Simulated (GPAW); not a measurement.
# Alpha-Al2Se3 ferroelectric layer monolayer: work function by functional and basis

How far do functional and basis move the work function of alpha-Al2Se3 ferroelectric layer monolayer? Where a layer proves gapped, the work function hangs on where the smearing puts the Fermi level, and the band edges take its place.

Main program and level: GPAW 26.7.0; GPAW, PAW setups; layer in a repeated cell with vacuum, relaxation of atoms and in-plane cell, in the first sound run; inputs show where later runs differ.

This is a report of a sequence of runs, with most program output left out.

**1. The structure**

The cell holds 5 atoms: 3 Se and 2 Al. Cell: a = 3.790 Å, b = 3.790 Å, c = 20.612 Å, α = 90.0°, β = 90.0°, γ = 120.0°. Vacuum lies along c.

As a file:

```cif
data_structure
_symmetry_space_group_name_H-M 'P 1'
_symmetry_Int_Tables_number 1
_cell_length_a 3.7900
_cell_length_b 3.7900
_cell_length_c 20.6121
_cell_angle_alpha 90.000
_cell_angle_beta 90.000
_cell_angle_gamma 120.000
_cell_volume 256.41
loop_
_atom_site_label
_atom_site_type_symbol
_atom_site_fract_x
_atom_site_fract_y
_atom_site_fract_z
_atom_site_occupancy
Se1 Se 0.00000 0.00000 0.33961 1
Al2 Al 0.33333 0.66667 0.40122 1
Se3 Se 0.33333 0.66667 0.51814 1
Al4 Al 0.66667 0.33333 0.59975 1
Se5 Se 0.00000 0.00000 0.66039 1
```

**2. Relaxation**

The atoms are relaxed first, since the surface dipole, and with it the work function, follows the positions of the outer layers.

Contents of run.py:

```python
import json
import numpy as np
from ase import Atoms
from ase.filters import FrechetCellFilter
from ase.optimize import BFGS
from gpaw import GPAW, PW

slab = Atoms(
    ['Se', 'Al', 'Se', 'Al', 'Se'],
    positions=[
        [0.00000, 0.00000, 7.00000],
        [-0.00000, 2.18816, 8.26999],
        [-0.00000, 2.18816, 10.67999],
        [1.89500, 1.09408, 12.36212],
        [0.00000, 0.00000, 13.61212]],
    cell=[[3.79, 0.0, 0.0], [-1.895, 3.28224, 0.0], [0.0, 0.0, 20.6121]],
    pbc=[True, True, True])

slab.calc = GPAW(mode=PW(600), xc='PBE', kpts={'size': (9, 9, 1), 'gamma': True},
                 occupations={'name': 'fermi-dirac', 'width': 0.05}, nbands='200%',
                 convergence={'density': 1e-05}, maxiter=200,
                 symmetry={'tolerance': 1e-3}, txt='slab.txt')
result = {}
# The in-plane cell is free; stress needs a cell that repeats along all three vectors
path = []
opt = BFGS(FrechetCellFilter(slab, mask=[1, 1, 0, 0, 0, 1]), maxstep=0.2)
opt.attach(lambda: path.append((slab.get_potential_energy(), slab.positions.tolist(), slab.get_forces().tolist())))
result['relaxed'] = bool(opt.run(fmax=0.02, steps=45))
result['path'] = path
result['cell'] = slab.cell.tolist()
print('in-plane lattice', slab.cell.cellpar().round(4)[[0, 1, 5]])
energy = slab.get_potential_energy()
fermi = slab.calc.get_fermi_level()
v = slab.calc.get_electrostatic_potential().mean((0, 1)) - fermi
n = slab.calc.get_pseudo_density().mean((0, 1))
L = slab.cell[2, 2]
z = np.arange(len(v)) * L / len(v)
low, high = slab.positions[:, 2].min(), slab.positions[:, 2].max()
below, above = np.interp([low - 4.8, high + 4.8], z, v)
slopes = [np.interp(x, z, np.gradient(v, z)) for x in (low - 4.8, high + 4.8)]
eps = np.array([[slab.calc.get_eigenvalues(k, s) for k in range(len(slab.calc.get_ibz_k_points()))]
                for s in range(slab.calc.get_number_of_spins())]) - fermi
top, bottom = eps[eps < 0].max(), eps[eps > 0].min()
dipole = slab.get_dipole_moment()[2]
print(f'energy {energy:.4f} eV, Fermi level {fermi:.4f} eV, dipole {dipole:.5f} e A')
print(f'potential 4.8 A off the faces, from the Fermi level: lower {below:.4f} eV, upper {above:.4f} eV')
print(f'slope of the potential there: lower {slopes[0]:.5f}, upper {slopes[1]:.5f} eV/A')
print(f'nearest levels on the mesh: {top:.4f} and {bottom:.4f} eV')
print('magnetic moment', round(slab.get_magnetic_moment(), 3))
result.update(energy=energy, fermi=fermi, dipole=dipole, below=below, above=above, slopes=slopes, edges=[top, bottom],
              z=z.tolist(), v=v.tolist(), n=n.tolist(), positions=slab.positions.tolist(),
              forces=slab.get_forces(apply_constraint=False).tolist(), moments=slab.get_magnetic_moments().tolist())
json.dump(result, open('result.json', 'w'))
```

The run is started by

```console
OMP_NUM_THREADS=1 OPENBLAS_NUM_THREADS=1 python run.py
```

Run time: 8.9 min. Hardware: 1 thread of AMD EPYC 7R13 (Zen 3), shared host; peak memory 0.46 GiB.

Numbers from this step:

* dipole along the normal: -0.1968 e·Å
* levels nearest the Fermi level on the mesh: -0.8732, 0.8667 eV from the Fermi level

The electrostatic potential energy of an electron (without an applied field's), less the Fermi level, planar mean oscillates, so the rows of the table below give means over windows of 1 Å about each position, cut where the curve ends. Its maxima inside the range that stand out by 2 % of the span (Å: eV): 7.9: -9.00, 9.6: 1.49, 11.5: -3.00, 12.8: -6.28, 15.8: 5.38. Its minima: 7.2: -17.1, 8.2: -9.89, 10.6: -14.5, 12.3: -8.34, 13.5: -15.0.

Table of electrostatic potential energy of an electron (without an applied field's), less the Fermi level, planar mean by z; means over each step:

z (Å), electrostatic potential energy of an electron (without an applied field's), less the Fermi level, planar mean (eV) and a bar from the least value:
```
        0        4.7 #############################
        1        4.6 #############################
        2        4.5 ############################
        3        4.3 ############################
        4        4.2 ############################
        5        4.0 ###########################
        6        2.2 ########################
        7      -11.2 
        8       -9.9 ##
        9       -2.6 ################
       10       -2.7 ###############
       11       -8.9 ####
       12       -6.2 #########
       13       -9.5 ###
       14       -4.1 #############
       15        4.9 #############################
       16        5.4 ##############################
       17        5.3 ##############################
       18        5.1 ##############################
       19        5.0 #############################
       20        4.8 #############################
```

The pseudo valence density, planar mean oscillates, so the rows of the table below give means over windows of 1 Å about each position, cut where the curve ends. Its maxima inside the range that stand out by 2 % of the span (Å: e/Å³): 6.9: 0.305, 7.6: 0.377, 10.3: 0.302, 11.2: 0.340, 13.1: 0.378, 13.9: 0.300. Its minima: 7.2: 0.195, 9.1: 0.102, 10.6: 0.176, 12.2: 0.134, 13.6: 0.201.

Table of pseudo valence density, planar mean by z; means over each step:

```
z (Å)  pseudo valence density, planar mean (e/Å³)
    3                                      1.0e-5
    4                                      2.1e-4
    5                                     0.00429
    6                                      0.0786
    7                                       0.263
    8                                       0.259
    9                                       0.109
   10                                       0.222
   11                                       0.272
   12                                       0.169
   13                                       0.298
   14                                       0.221
   15                                      0.0332
   16                                     0.00174
   17                                      9.2e-5
   18                                      5.1e-6
```

The relaxation lowered the energy of the cell by 0.143 eV (energies extrapolated to zero smearing; the optimiser's log prints free energies). The largest force left on a free atom is 0.015 eV/Å.

**3. Plane waves, PBE**

With the geometry fixed, the planar mean of the potential gives the vacuum level on each side.

This step: GPAW, PAW setups; slab in vacuum (GPAW 26.7.0).

The cell differs from the one that the last finished run ended in (c 20.612 → 20.272 Å).

Edit run.py of step 2 so:

```diff
@@ -3,4 +3,2 @@
 from ase import Atoms
-from ase.filters import FrechetCellFilter
-from ase.optimize import BFGS
 from gpaw import GPAW, PW
@@ -10,23 +8,16 @@
     positions=[
-        [0.00000, 0.00000, 7.00000],
-        [-0.00000, 2.18816, 8.26999],
-        [-0.00000, 2.18816, 10.67999],
-        [1.89500, 1.09408, 12.36212],
-        [0.00000, 0.00000, 13.61212]],
-    cell=[[3.79, 0.0, 0.0], [-1.895, 3.28224, 0.0], [0.0, 0.0, 20.6121]],
-    pbc=[True, True, True])
+        [-0.00000, -0.00000, 7.00000],
+        [-0.00000, 2.18803, 8.13295],
+        [-0.00000, 2.18803, 10.46756],
+        [1.89489, 1.09402, 12.04588],
+        [0.00000, 0.00000, 13.27187]],
+    cell=[[3.78978, -0.0, 0.0], [-1.89489, 3.28205, 0.0], [0.0, 0.0, 20.2719]],
+    pbc=[True, True, False])
 
-slab.calc = GPAW(mode=PW(600), xc='PBE', kpts={'size': (9, 9, 1), 'gamma': True},
+slab.calc = GPAW(mode=PW(400), xc='PBE', kpts={'size': (9, 9, 1), 'gamma': True},
                  occupations={'name': 'fermi-dirac', 'width': 0.05}, nbands='200%',
                  convergence={'density': 1e-05}, maxiter=200,
+                 poissonsolver={'dipolelayer': 'xy'},
                  symmetry={'tolerance': 1e-3}, txt='slab.txt')
 result = {}
-# The in-plane cell is free; stress needs a cell that repeats along all three vectors
-path = []
-opt = BFGS(FrechetCellFilter(slab, mask=[1, 1, 0, 0, 0, 1]), maxstep=0.2)
-opt.attach(lambda: path.append((slab.get_potential_energy(), slab.positions.tolist(), slab.get_forces().tolist())))
-result['relaxed'] = bool(opt.run(fmax=0.02, steps=45))
-result['path'] = path
-result['cell'] = slab.cell.tolist()
-print('in-plane lattice', slab.cell.cellpar().round(4)[[0, 1, 5]])
 energy = slab.get_potential_energy()
```

Run time: 30 s. Hardware: 1 thread; peak memory 0.2 GiB.

This step gave:

```yaml
dipole_along_the_normal: -0.1205 e·Å
levels_nearest_the_fermi_level_on_the_mesh: -0.8488, 0.8446 eV from the Fermi level
upper_work_function: 5.632 eV
lower_work_function: 3.877 eV
upper_ionisation_energy: 6.481 eV
```

The electrostatic potential energy of an electron (without an applied field's), less the Fermi level, planar mean oscillates, so the rows of the table below give means over windows of 0.5 Å about each position, cut where the curve ends. Its maxima inside the range that stand out by 2 % of the span (Å: eV): 7.71: -9.04, 9.40: 1.51, 11.30: -2.99, 12.56: -6.22, 18.48: 5.63. Its minima: 7.07: -17.0, 8.02: -9.91, 10.45: -14.6, 12.04: -8.30, 13.20: -14.9.

Electrostatic potential energy of an electron (without an applied field's), less the Fermi level, planar mean against z; means over each step:

z (Å), electrostatic potential energy of an electron (without an applied field's), less the Fermi level, planar mean (eV) and a bar from the least value:
```
      0.0        4.4 ############################
      0.5        3.9 ############################
      1.0        3.9 ############################
      1.5        3.9 ############################
      2.0        3.9 ############################
      2.5        3.9 ############################
      3.0        3.9 ############################
      3.5        3.9 ############################
      4.0        3.9 ############################
      4.5        3.8 ###########################
      5.0        3.8 ###########################
      5.5        3.3 ###########################
      6.0        1.4 ########################
      6.5       -5.7 ##############
      7.0      -15.6 
      7.5      -10.8 #######
      8.0       -9.6 #########
      8.5       -6.0 ##############
      9.0       -0.3 ######################
      9.5        1.0 #######################
     10.0       -5.1 ###############
     10.5      -13.0 ####
     11.0       -5.6 ##############
     11.5       -4.2 ################
     12.0       -7.7 ###########
     12.5       -6.7 ############
     13.0      -11.4 ######
     13.5      -10.3 #######
     14.0        0.4 #######################
     14.5        4.4 ############################
     15.0        5.4 ##############################
     15.5        5.6 ##############################
     16.0        5.6 ##############################
     16.5        5.6 ##############################
     17.0        5.6 ##############################
     17.5        5.6 ##############################
     18.0        5.6 ##############################
     18.5        5.6 ##############################
     19.0        5.6 ##############################
     19.5        5.6 ##############################
     20.0        5.4 ##############################
```

The pseudo valence density, planar mean by z:

```
z (Å)  pseudo valence density, planar mean (e/Å³)
 0.00                                           0
 0.63                                           0
 1.06                                           0
 1.69                                           0
 2.11                                      6.5e-7
 2.75                                      7.7e-6
 3.17                                      2.5e-5
 3.80                                      1.6e-4
 4.43                                     0.00103
 4.86                                     0.00361
 5.49                                      0.0241
 5.91                                      0.0815
 6.55                                       0.301
 6.97                                       0.192
 7.60                                       0.351
 8.24                                       0.119
 8.66                                       0.105
 9.29                                       0.123
 9.71                                       0.210
10.35                                       0.206
10.77                                       0.330
11.40                                       0.207
11.83                                       0.138
12.46                                       0.275
13.09                                       0.278
13.51                                       0.272
14.15                                       0.140
14.57                                      0.0444
15.20                                     0.00670
15.63                                     0.00189
16.26                                      2.9e-4
16.89                                      4.2e-5
17.32                                      1.2e-5
17.95                                      2.1e-6
18.37                                      7.0e-7
19.00                                           0
19.43                                           0
20.06                                           0
```

The layer is gapped, so the Fermi level lies somewhere inside the gap, set by smearing and numerics, and these work functions are no property of the material; the band edges below the vacuum level are. The potential is flat to 1.3e-4 eV/Å where it is read, so the vacuum is wide enough.

**4. OptPBE vdW: xc = "optPBE-vdW"**

The same geometry under optPBE-vdW, to see how far the functional moves the levels against the vacuum (the van der Waals functionals take revPBE setups).

Edit run.py of step 3 so:

```diff
@@ -16,3 +16,3 @@
 
-slab.calc = GPAW(mode=PW(400), xc='PBE', kpts={'size': (9, 9, 1), 'gamma': True},
+slab.calc = GPAW(mode=PW(400), xc='optPBE-vdW', kpts={'size': (9, 9, 1), 'gamma': True},
                  occupations={'name': 'fermi-dirac', 'width': 0.05}, nbands='200%',
```

The job ended after 45 s (1 thread; peak memory 0.36 GiB).

This step gave:

```yaml
dipole_along_the_normal: -0.1229 e·Å
levels_nearest_the_fermi_level_on_the_mesh: -0.8904, 0.8589 eV from the Fermi level
upper_work_function: 5.831 eV
lower_work_function: 4.041 eV
upper_ionisation_energy: 6.722 eV
```

The electrostatic potential energy of an electron (without an applied field's), less the Fermi level, planar mean oscillates, so the rows of the table below give means over windows of 1 Å about each position, cut where the curve ends. Its maxima inside the range that stand out by 2 % of the span (Å: eV): 7.7: -9.07, 9.4: 1.45, 11.3: -3.05, 12.6: -6.24, 18.5: 5.83. Its minima: 7.1: -17.0, 8.0: -9.97, 10.5: -14.6, 12.0: -8.38, 13.2: -14.8.

Electrostatic potential energy of an electron (without an applied field's), less the Fermi level, planar mean against z; means over each step:

```csv
z (Å),"electrostatic potential energy of an electron (without an applied field's), less the Fermi level, planar mean (eV)"
0,4.38
1,4.04
2,4.04
3,4.04
4,4.03
5,3.85
6,0.830
7,-13.0
8,-9.09
9,-0.942
10,-5.80
11,-6.84
12,-6.92
13,-10.7
14,-0.574
15,5.43
16,5.81
17,5.83
18,5.83
19,5.83
20,5.70
```

The pseudo valence density, planar mean by z:

```
z (Å)  pseudo valence density, planar mean (e/Å³)
 0.00                                           0
 0.63                                           0
 1.06                                           0
 1.69                                           0
 2.11                                      1.1e-6
 2.75                                      1.1e-5
 3.17                                      3.5e-5
 3.80                                      2.1e-4
 4.43                                     0.00120
 4.86                                     0.00394
 5.49                                      0.0246
 5.91                                      0.0816
 6.55                                       0.300
 6.97                                       0.192
 7.60                                       0.352
 8.24                                       0.119
 8.66                                       0.104
 9.29                                       0.123
 9.71                                       0.210
10.35                                       0.207
10.77                                       0.331
11.40                                       0.206
11.83                                       0.136
12.46                                       0.275
13.09                                       0.278
13.51                                       0.272
14.15                                       0.140
14.57                                      0.0447
15.20                                     0.00711
15.63                                     0.00213
16.26                                      3.6e-4
16.89                                      5.8e-5
17.32                                      1.6e-5
17.95                                      2.8e-6
18.37                                      9.0e-7
19.00                                           0
19.43                                           0
20.06                                           0
```

Force by atom:

```
atom  x (eV/Å)  y (eV/Å)  z (eV/Å)   size
 Se1     0.000     0.000    -0.086  0.086
 Al2     0.000     0.000     0.025  0.025
 Se3     0.000     0.000    -0.125  0.125
 Al4     0.000     0.000     0.073  0.073
 Se5     0.000     0.000     0.112  0.112
```

The highest filled level lies 0.890 eV under the Fermi level, so the ionisation energy from the upper face is 5.831 + 0.890 = 6.722 eV, against 6.481 eV in the base run.

**5. Self-consistent run: xc = "LDA"**

The same geometry under LDA, to see how far the functional moves the levels against the vacuum.

Edit run.py of step 4 so:

```diff
@@ -16,3 +16,3 @@
 
-slab.calc = GPAW(mode=PW(400), xc='optPBE-vdW', kpts={'size': (9, 9, 1), 'gamma': True},
+slab.calc = GPAW(mode=PW(400), xc='LDA', kpts={'size': (9, 9, 1), 'gamma': True},
                  occupations={'name': 'fermi-dirac', 'width': 0.05}, nbands='200%',
```

Wall time 32 s (1 thread); peak memory 0.2 GiB.

This step gave:

* dipole along the normal: -0.1174 e·Å
* levels nearest the Fermi level on the mesh: -0.8003, 0.7563 eV from the Fermi level
* upper work function: 5.890 eV
* lower work function: 4.178 eV
* upper ionisation energy: 6.690 eV

The highest filled level lies 0.800 eV under the Fermi level, so the ionisation energy from the upper face is 5.890 + 0.800 = 6.690 eV, against 6.481 eV in the base run.

(Part 1 of 3 ends here.)

[Logs are printed without paths, hosts, clocks, repeated set-up lines and the standing remarks that a program may print on its own settings, such as how far it seeks lower states.]

[Hosts, paths, dates, database ids (printed as entryN), source tags and the programs' standing remarks are cut or masked in the printed files.]
